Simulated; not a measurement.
# Li on Rh(111): change of the work function

Wanted: Δφ(θ) for Li/Rh(111), starting from the fcc site.

Program: an electronic-structure code. Level of theory: plane-wave DFT, PBE, built-in PAW. Results are calculated unless marked as measured.

## Step 1: The structure

The cell holds 4 atoms: 4 Rh. Its edges and angles: a = 2.687 Å, b = 2.687 Å, c = 24.582 Å, α = 90.0°, β = 90.0°, γ = 60.0°. Vacuum lies along c.

## Step 2: The clean slab

The bare slab comes first, as the zero from which every change is counted. The two lowest layers are held at bulk places and the upper ones relax. The dipole correction removes the false field that a one-sided slab makes across the periodic vacuum, so each face gets a flat vacuum level of its own.

input.yaml

```yaml
crystal:
  lattice:
    - [2.6870057685, 0.0, 0.0]
    - [1.3435028843, 2.3270152556, 0.0]
    - [0.0, 0.0, 24.5817930688]
  atoms:
    - { symbol: Rh, position: [0.0, 0.0, 0.3661246344] }
    - { symbol: Rh, position: [0.3333333333, 0.3333333333, 0.4553748781] }
    - { symbol: Rh, position: [0.6666666667, 0.6666666667, 0.5446251219] }
    - { symbol: Rh, position: [0.0, 0.0, 0.6338753656] }
kpoints:
  mp_grid: { grid: [12, 12, 1] }
hamiltonian:
  xc: pbe
scf:
  occupations: { method: fermi_dirac, width: 0.1 }
  convergence: { dr2_threshold: 1.0e-08 }
efield:
  axis: 3
  dipole_correction: true
  ramp_position: 0.97
  ramp_width: 0.06
relax:
  f_tol: 0.02
  max_steps: 60
  constraints: [{ sites: [0, 1] }]
output:
  write_potential: true
  write_density: true
  volumetric_format: npy
```

On the command line:

```sh
$ dft run input.yaml --threads 4 --pin off --max-ram 16384MiB --backend cpu --events-out ev --progress --plain --runs-dir out
```

Numbers of over 12 decimals in the logs are rounded to 6 here.

Log:

```text
Engine: dft, aarch64-unknown-linux-gnu
Pseudopotentials: kind: paw
Pseudopotential: Rh, paw, valence charge 17, recommended cutoff 420 eV (normal), Rh.paw
Functional definition: PBE
  parameter kappa = 0.804
  parameter beta = 0.066725
  exchange = pbe_x(kappa = kappa, mu = beta*pi^2/3)
  correlation = pbe_c(beta = beta)
Crystal: 4 atoms, lattice volume = 153.703 Å³
Basis set: ecut = 420 eV, 3065 PW (Γ), exchange–correlation on 36×36×360 points (8 copies of the dense FFT grid, shifted against one another)
Bands: 41, of which v1, the nominal top of the filled ones, is band 34 counted from 1 (33 counted from 0)
Symmetry: 6 space group operations
k-points: 19 of 144 (time reversal used)
Non-local potential: Rh, projectors of the file, l = 0: 3, l = 1: 2, l = 2: 2, l = 3: 1
PAW form: soft (Blöchl's): semilocal exchange-correlation on the pseudo side does not see the compensation charge
PAW one-centre angular grid: Rh, 590 points (default); XC on 64 Gauss nodes
Initial density: superposition of atomic densities (neutral atoms: chi_scale 0, normalization atom), corrected by the library's trained network
Initial wavefunctions: pseudopotential atomic-orbital guess
Functional: x = pbe(κ = 0.804, μ = 0.219515), c = pbe(β = 0.066725)
SCF iter   1: F=—  HF=-25610.048058 eV  |F-HF|=—  |Δ(HF+E_count)|=         —  Δρ=3.00e-3  dr2=7.23e-3  ethr=1.77e-3  p=-0.000 e·Å  D=-1.92e-14 V/Å  ΔV_dip=0.00 eV  dr2_dipole=1.99e-7  V_vac-E_F(+/−)=4.98/4.98 eV  ⟨swp⟩=8.3  Hψ=3723  notcnv=0  defer=3
efield: sawtooth ramp at fractional position 0.9700 (set: `efield.ramp_position`, or a place that a band, a saddle search or an elastic batch's reference lends), width 0.0600; the density the first Hamiltonian is built on has a dipole p = -0.000 e·Å; the dipole correction subtracts the counter field D = -1.92e-14 V/Å, which shifts the + side's vacuum level by +0.00 eV against the − side's; the planar-averaged density in the ramp window peaks in size at 3.7e-6 e/Å³
preconditioner: auto → LDOS  [metal: Δε(μ)=0.005 eV  Ē_g=5.586 eV  σ=0.100 eV  W_gap=0.01  n_scr=18 (ndim 8)  ℏωp=18.0 eV  f_vac=0.588  D(μ)=6.30/eV (n_scr^D=38)  β→1.0]
SCF iter   2: F=—  HF=-25610.050255 eV  |F-HF|=—  |Δ(HF+E_count)|=   2.20e-3  Δρ=1.42e-3  dr2=2.83e-3  ethr=1.06e-5  p=0.000 e·Å  D=2.16e-5 V/Å  ΔV_dip=-0.00 eV  dr2_dipole=2.84e-7  V_vac-E_F(+/−)=5.18/5.18 eV  ⟨swp⟩=3.2  Hψ=1977  notcnv=0  defer=5
SCF iter   3: F=—  HF=-25610.049790 eV  |F-HF|=—  |Δ(HF+E_count)|=   4.66e-4  Δρ=6.39e-4  dr2=1.01e-3  ethr=4.16e-6  p=0.000 e·Å  D=7.89e-6 V/Å  ΔV_dip=-0.00 eV  dr2_dipole=2.56e-8  V_vac-E_F(+/−)=5.16/5.16 eV  ⟨swp⟩=3.1  Hψ=1662  notcnv=0  defer=5
SCF iter   4: F=—  HF=-25610.049607 eV  |F-HF|=—  |Δ(HF+E_count)|=   1.82e-4  Δρ=2.42e-4  dr2=8.22e-5  ethr=1.49e-6  p=0.000 e·Å  D=4.71e-6 V/Å  ΔV_dip=-0.00 eV  dr2_dipole=6.13e-10  V_vac-E_F(+/−)=5.17/5.17 eV  ⟨swp⟩=2.0  Hψ=1119  notcnv=0  defer=5
SCF iter   5: F=—  HF=-25610.049591 eV  |F-HF|=—  |Δ(HF+E_count)|=   1.68e-5  Δρ=6.97e-5  dr2=8.06e-6  ethr=1.21e-7  p=0.000 e·Å  D=3.22e-6 V/Å  ΔV_dip=-0.00 eV  dr2_dipole=2.45e-10  V_vac-E_F(+/−)=5.17/5.17 eV  ⟨swp⟩=2.5  Hψ=1423  notcnv=0  defer=5
SCF iter   6: F=—  HF=-25610.049590 eV  |F-HF|=—  |Δ(HF+E_count)|=   6.64e-7  Δρ=1.34e-5  dr2=5.18e-7  ethr=1.18e-8  p=0.000 e·Å  D=1.21e-6 V/Å  ΔV_dip=-0.00 eV  dr2_dipole=9.29e-12  V_vac-E_F(+/−)=5.17/5.17 eV  ⟨swp⟩=2.1  Hψ=1270  notcnv=0  defer=5
SCF iter   7: F=—  HF=-25610.049590 eV  |F-HF|=—  |Δ(HF+E_count)|=   2.79e-7  Δρ=5.14e-6  dr2=1.23e-7  ethr=7.62e-10  p=0.000 e·Å  D=5.79e-7 V/Å  ΔV_dip=-0.00 eV  dr2_dipole=1.73e-12  V_vac-E_F(+/−)=5.17/5.17 eV  ⟨swp⟩=3.3  Hψ=1732  notcnv=0  defer=5
SCF iter   8: F=—  HF=-25610.049590 eV  |F-HF|=—  |Δ(HF+E_count)|=   5.12e-8  Δρ=1.84e-6  dr2=1.43e-8  ethr=1.82e-10  p=0.000 e·Å  D=2.16e-7 V/Å  ΔV_dip=-0.00 eV  dr2_dipole=2.19e-13  V_vac-E_F(+/−)=5.17/5.17 eV  ⟨swp⟩=2.2  Hψ=975  notcnv=0  defer=5
SCF iter   9: F=-25610.049590 eV  HF=-25610.049590 eV  |F-HF|=2.91e-9  |Δ(HF+E_count)|=   5.47e-9  Δρ=5.56e-7  dr2=7.73e-10  ethr=1.47e-11  p=0.000 e·Å  D=8.59e-8 V/Å  ΔV_dip=-0.00 eV  dr2_dipole=7.15e-13  V_vac-E_F(+/−)=5.17/5.17 eV  ⟨swp⟩=9.8  Hψ=5462  notcnv=0
SCF 1 converged in 9 iterations: F = -25610.049590 eV  dr2 = 7.73e-10
  greatest PAW one-centre occupation: 1.000 electrons in one spin orbital (limit 2), on the Rh atom at site 2 (counted from 0), in its partial waves of l = 0
relax step   1: F+E_penalty+E_count = -25610.04959025 eV  Δ(F+E_penalty+E_count) = +0.000e0 eV  max|allowed force component| = 3.499e-2 eV/Å  Δτ_max = 0.0000 Å  (9 SCF iters, accepted)
Initial density: handed on by an earlier stage of this run
Initial wavefunctions: those handed on with the density
iter 1 solved again at ethr=2.02e-5 eV; its pass at ethr=3.10e-3 eV (dr2=1.37e-2 eV) is discarded
SCF iter   1: F=—  HF=-25610.049956 eV  |F-HF|=—  |Δ(HF+E_count)|=         —  Δρ=1.41e-3  dr2=1.32e-2  ethr=2.02e-5  p=-0.000 e·Å  D=-1.72e-8 V/Å  ΔV_dip=0.00 eV  dr2_dipole=4.55e-3  V_vac-E_F(+/−)=5.17/5.17 eV  ⟨swp⟩=1.3  Hψ=2099  notcnv=0  defer=5
efield: sawtooth ramp at fractional position 0.9700 (set: `efield.ramp_position`, or a place that a band, a saddle search or an elastic batch's reference lends), width 0.0600; the density the first Hamiltonian is built on has a dipole p = -0.000 e·Å; the dipole correction subtracts the counter field D = -1.72e-8 V/Å, which shifts the + side's vacuum level by +0.00 eV against the − side's; the planar-averaged density in the ramp window peaks in size at 1.1e-6 e/Å³
preconditioner: auto → LDOS  [metal: Δε(μ)=0.011 eV  Ē_g=5.583 eV  σ=0.100 eV  W_gap=0.03  n_scr=18 (ndim 8)  ℏωp=18.0 eV  f_vac=0.589  D(μ)=6.28/eV (n_scr^D=38)  β→1.0]
SCF iter   2: F=—  HF=-25610.049812 eV  |F-HF|=—  |Δ(HF+E_count)|=   1.45e-4  Δρ=5.73e-4  dr2=4.48e-4  ethr=1.95e-5  p=-0.000 e·Å  D=-7.30e-5 V/Å  ΔV_dip=0.00 eV  dr2_dipole=6.02e-5  V_vac-E_F(+/−)=5.17/5.17 eV  ⟨swp⟩=1.3  Hψ=785  notcnv=0  defer=5
SCF iter   3: F=—  HF=-25610.049720 eV  |F-HF|=—  |Δ(HF+E_count)|=   9.20e-5  Δρ=3.44e-4  dr2=2.78e-4  ethr=6.58e-7  p=0.000 e·Å  D=3.36e-4 V/Å  ΔV_dip=-0.01 eV  dr2_dipole=5.68e-5  V_vac-E_F(+/−)=5.16/5.17 eV  ⟨swp⟩=3.8  Hψ=1937  notcnv=0  defer=5
SCF iter   4: F=—  HF=-25610.049680 eV  |F-HF|=—  |Δ(HF+E_count)|=   4.00e-5  Δρ=4.06e-5  dr2=4.97e-6  ethr=4.09e-7  p=0.000 e·Å  D=1.14e-4 V/Å  ΔV_dip=-0.00 eV  dr2_dipole=1.06e-8  V_vac-E_F(+/−)=5.17/5.17 eV  ⟨swp⟩=2.0  Hψ=1120  notcnv=0  defer=5
SCF iter   5: F=—  HF=-25610.049673 eV  |F-HF|=—  |Δ(HF+E_count)|=   6.23e-6  Δρ=1.60e-5  dr2=7.23e-7  ethr=7.30e-9  p=0.000 e·Å  D=1.16e-4 V/Å  ΔV_dip=-0.00 eV  dr2_dipole=1.40e-8  V_vac-E_F(+/−)=5.17/5.17 eV  ⟨swp⟩=3.6  Hψ=1778  notcnv=0  defer=5
SCF iter   6: F=—  HF=-25610.049674 eV  |F-HF|=—  |Δ(HF+E_count)|=   4.90e-7  Δρ=5.88e-6  dr2=1.11e-7  ethr=1.06e-9  p=0.000 e·Å  D=1.19e-4 V/Å  ΔV_dip=-0.00 eV  dr2_dipole=8.70e-9  V_vac-E_F(+/−)=5.17/5.17 eV  ⟨swp⟩=2.1  Hψ=1053  notcnv=0  defer=5
SCF iter   7: F=-25610.049674 eV  HF=-25610.049674 eV  |F-HF|=3.74e-8  |Δ(HF+E_count)|=   1.26e-7  Δρ=1.67e-6  dr2=5.94e-9  ethr=1.47e-11  p=0.000 e·Å  D=1.18e-4 V/Å  ΔV_dip=-0.00 eV  dr2_dipole=2.05e-11  V_vac-E_F(+/−)=5.17/5.17 eV  ⟨swp⟩=8.8  Hψ=6148  notcnv=0
SCF 2 converged in 7 iterations: F = -25610.049674 eV  dr2 = 5.94e-9
relax step   2: F+E_penalty+E_count = -25610.04967410 eV  Δ(F+E_penalty+E_count) = -8.384e-5 eV  max|allowed force component| = 2.244e-2 eV/Å  Δτ_max = 0.0127 Å  (7 SCF iters, accepted)
SCF iter   1: F=—  HF=-25610.049763 eV  |F-HF|=—  |Δ(HF+E_count)|=         —  Δρ=5.17e-4  dr2=1.81e-3  ethr=2.64e-5  p=0.000 e·Å  D=1.18e-4 V/Å  ΔV_dip=-0.00 eV  dr2_dipole=6.21e-4  V_vac-E_F(+/−)=5.17/5.17 eV  ⟨swp⟩=2.1  Hψ=1238  notcnv=0  defer=5
efield: sawtooth ramp at fractional position 0.9700 (set: `efield.ramp_position`, or a place that a band, a saddle search or an elastic batch's reference lends), width 0.0600; the density the first Hamiltonian is built on has a dipole p = 0.000 e·Å; the dipole correction subtracts the counter field D = 1.18e-4 V/Å, which shifts the + side's vacuum level by -0.00 eV against the − side's; the planar-averaged density in the ramp window peaks in size at 9.0e-7 e/Å³
preconditioner: auto → LDOS  [metal: Δε(μ)=0.011 eV  Ē_g=5.578 eV  σ=0.100 eV  W_gap=0.03  n_scr=18 (ndim 8)  ℏωp=18.0 eV  f_vac=0.589  D(μ)=6.28/eV (n_scr^D=38)  β→1.0]
SCF iter   2: F=—  HF=-25610.049743 eV  |F-HF|=—  |Δ(HF+E_count)|=   2.08e-5  Δρ=1.96e-4  dr2=5.12e-5  ethr=2.66e-6  p=0.000 e·Å  D=1.57e-4 V/Å  ΔV_dip=-0.00 eV  dr2_dipole=7.88e-6  V_vac-E_F(+/−)=5.17/5.17 eV  ⟨swp⟩=1.2  Hψ=936  notcnv=0  defer=5
SCF iter   3: F=—  HF=-25610.049729 eV  |F-HF|=—  |Δ(HF+E_count)|=   1.37e-5  Δρ=1.13e-4  dr2=3.33e-5  ethr=7.53e-8  p=0.000 e·Å  D=2.72e-6 V/Å  ΔV_dip=-0.00 eV  dr2_dipole=7.51e-6  V_vac-E_F(+/−)=5.17/5.17 eV  ⟨swp⟩=3.4  Hψ=1737  notcnv=0  defer=5
SCF iter   4: F=—  HF=-25610.049724 eV  |F-HF|=—  |Δ(HF+E_count)|=   4.52e-6  Δρ=1.39e-5  dr2=6.45e-7  ethr=4.89e-8  p=0.000 e·Å  D=7.60e-5 V/Å  ΔV_dip=-0.00 eV  dr2_dipole=1.24e-8  V_vac-E_F(+/−)=5.17/5.17 eV  ⟨swp⟩=2.0  Hψ=1111  notcnv=0  defer=5
SCF iter   5: F=—  HF=-25610.049722 eV  |F-HF|=—  |Δ(HF+E_count)|=   2.95e-6  Δρ=5.64e-6  dr2=9.33e-8  ethr=9.48e-10  p=0.000 e·Å  D=7.48e-5 V/Å  ΔV_dip=-0.00 eV  dr2_dipole=3.73e-9  V_vac-E_F(+/−)=5.17/5.17 eV  ⟨swp⟩=3.6  Hψ=1645  notcnv=0  defer=5
SCF iter   6: F=—  HF=-25610.049722 eV  |F-HF|=—  |Δ(HF+E_count)|=   1.30e-7  Δρ=1.95e-6  dr2=1.17e-8  ethr=1.37e-10  p=0.000 e·Å  D=7.30e-5 V/Å  ΔV_dip=-0.00 eV  dr2_dipole=7.61e-10  V_vac-E_F(+/−)=5.17/5.17 eV  ⟨swp⟩=2.2  Hψ=1093  notcnv=0  defer=5
SCF iter   7: F=-25610.049722 eV  HF=-25610.049722 eV  |F-HF|=9.63e-9  |Δ(HF+E_count)|=   1.96e-8  Δρ=6.17e-7  dr2=1.05e-9  ethr=1.47e-11  p=0.000 e·Å  D=7.30e-5 V/Å  ΔV_dip=-0.00 eV  dr2_dipole=6.42e-13  V_vac-E_F(+/−)=5.17/5.17 eV  ⟨swp⟩=9.8  Hψ=5444  notcnv=0
SCF 3 converged in 7 iterations: F = -25610.049722 eV  dr2 = 1.05e-9
relax step   3: F+E_penalty+E_count = -25610.04972167 eV  Δ(F+E_penalty+E_count) = -4.757e-5 eV  max|allowed force component| = 3.975e-4 eV/Å  Δτ_max = 0.0047 Å  (7 SCF iters, accepted)
NSCF: frozen V_eff on 19 k-points
the band table was solved once a step of the walk had ended and its energy, with any forces and stress, was formed, with the checks that follow a solve (3909 applications of the Hamiltonian). They found nothing against the state; the energy, forces and stress were not computed again (output.eigenvalues in the input reference)
WARN: The output density's exchange-correlation potential varies sharply where the density is thin. Do not read a vacuum level from v_tot or v_xc, or from such a field of the output density. On a cell that repeats whose density bears no net charge and no dipole along the vacuum's axis use v_es (v_loc + v_h of the components); under efield.dipole_correction with no amplitude use v_es + v_field, which holds any externa [...]
SCF converged after 7 iterations
Free energy (F): -25610.049722 eV
Harris-Foulkes:  -25610.049722 eV  (|F-HF|=9.63e-9)
Internal energy: -25609.837670 eV  (E = F + TS)
E sigma→0 (E₀):  -25609.943696 eV
Entropy (-TS):   -0.212052 eV (-53.013 meV/atom)
Fermi energy:    4.706112 eV
Dipole field:    D = 0.000072 V/Å  (p = 0.000061 e·Å, saw-weighted, corrected)
Work function:   Φ+ = 5.1674 eV   Φ− = 5.1692 eV
Levels:          The Fermi level and band energies are counted from a zero that moves with the ramp; work functions are not
--- Per-component energies (eV) ---
  E_band       = -1526.571688
  E_kinetic    = 2290.090185
  E_local      = -122491.003598  (includes V_loc(G=0)·N_el)
  E_nonlocal   = 1421.302643
  E_hartree    = 59724.727791
  E_xc         = -884.908045
  E_vxc        = -1110.509521  (∫ρ·V_xc dr)
  E_paw        = -14348.611587  (= ΣΔE_a)
  E_vpaw       = -1085.912723  (= ΣTr[D̂ρ^β])
  E_aug_tail   = 0.003404  (compensation charges beyond the density's cutoff)
  E_efield     = 0.000000  (sawtooth field / dipole correction)
  E_vefield    = 0.000014  (∫n·V_field dr)
  E_ewald      = 48678.561538
  E_smearing   = -0.212052  (= −TS)
  E_closure    = -0.000000  (closes the sum)
  Σ components = -25610.049722   (vs F -25610.049722, Δ=0.00e0)
--- Forces (eV/Å), atoms counted from 1 ---
  atom   1  Rh    -0.00000000     0.00000000     0.03097946
  atom   2  Rh    -0.00000000    -0.00000000    -0.03084720
  atom   3  Rh    -0.00000000     0.00000000    -0.00039750
  atom   4  Rh     0.00000000    -0.00000000     0.00027289
  max |Σ_I F_I| component: 7.64e-6 eV/Å
--- Band table (eV; the first three rows and the last of 19) ---
  k-point 0: bands = [... 30 lower, 2.7526, 3.6994, 3.6994, 3.9980, 3.9980, 4.7099, 4.7099, 4.8205, ... 3 higher]
  k-point 1: bands = [... 30 lower, 2.5536, 3.5756, 3.5774, 3.8488, 4.0260, 4.1381, 4.5315, 4.7073, ... 3 higher]
  k-point 2: bands = [... 30 lower, 2.9651, 3.0842, 3.3252, 3.5013, 3.8110, 4.0323, 4.6964, 5.0882, ... 3 higher]
  k-point 18: bands = [... 30 lower, 3.6443, 3.6486, 4.5244, 4.8653, 4.9521, 4.9529, 11.6585, 11.8523, ... 3 higher]
--- Relaxed structure (3 steps of the walk, 3 accepted, 0 SCFs on fresh bases) ---
  F+E_penalty+E_count = -25610.04972167 eV   max|allowed force component| = 3.975e-4 eV/Å
  atoms:
    - { symbol: Rh, position: [0.0, 0.0, 0.3661246344] }
    - { symbol: Rh, position: [0.333333, 0.333333, 0.455375] }
    - { symbol: Rh, position: [0.666667, 0.666667, 0.544472] }
    - { symbol: Rh, position: [0, 0, 0.633551] }
```

Elapsed: 9.8 s, on 4 threads of Arm Neoverse V1, shared host; peak memory 0.47 GiB.

The steps of the relaxation:

```csv
step,energy less that of the first step (eV),largest force component (eV/Å)
1,0.0000,0.0350
2,-0.0001,0.0224
3,-0.0001,0.0004
```

The run keeps the 6 symmetry operations that it works with, so distortions that break them were not tested.

This step gave:

| Property | Result |
| --- | --- |
| energy at zero smearing | -25609.9437 eV |
| work function, upper face | 5.167 eV |
| dipole along the normal | 6.10e-5 e·Å |

Running mean over 2.194 Å of the planar mean; the ramp of the sawtooth is left out. Table of electron's electrostatic potential energy less the Fermi level by z:

z (Å), electron's electrostatic potential energy less the Fermi level (eV) and a bar from the least value:
```
      3.5        5.2 ##############################
      4.0        5.2 ##############################
      4.5        5.2 ##############################
      5.0        5.2 ##############################
      5.5        5.2 ##############################
      6.0        5.1 ##############################
      6.5        4.9 ##############################
      7.0        4.2 ############################
      7.5        1.0 #######################
      8.0       -5.6 #############
      8.5      -11.0 ####
      9.0      -12.7 #
      9.5      -13.0 #
     10.0      -13.1 
     10.5      -13.1 
     11.0      -13.2 
     11.5      -13.3 
     12.0      -13.3 
     12.5      -13.3 
     13.0      -13.3 
     13.5      -13.2 
     14.0      -13.2 
     14.5      -13.1 
     15.0      -13.0 
     15.5      -12.8 #
     16.0      -11.5 ###
     16.5       -6.6 ###########
     17.0        0.1 ######################
     17.5        3.9 ############################
     18.0        4.8 #############################
     18.5        5.1 ##############################
     19.0        5.1 ##############################
     19.5        5.2 ##############################
     20.0        5.2 ##############################
     20.5        5.2 ##############################
     21.0        5.2 ##############################
     21.5        5.2 ##############################
```

The relaxation took 3 steps and lowered the energy by 1.3e-4 eV; the largest force on the free atoms ends at 4.0e-4 eV/Å.

The work function of the upper face is 5.17 eV.

[end of part 1 of 4]

[Logs are printed without paths, hosts, clocks, repeated set-up lines and the standing remarks that a program may print on its own settings, such as how far it seeks lower states.]

[Hosts, paths, dates, database ids (printed as entryN), source tags and the programs' standing remarks are cut or masked in the printed files.]

[Maps of the electrostatic potential energy from the program leave out the sawtooth potential of an applied field or a dipole correction, so their vacuum need not be flat; planar profiles and work functions include it.]
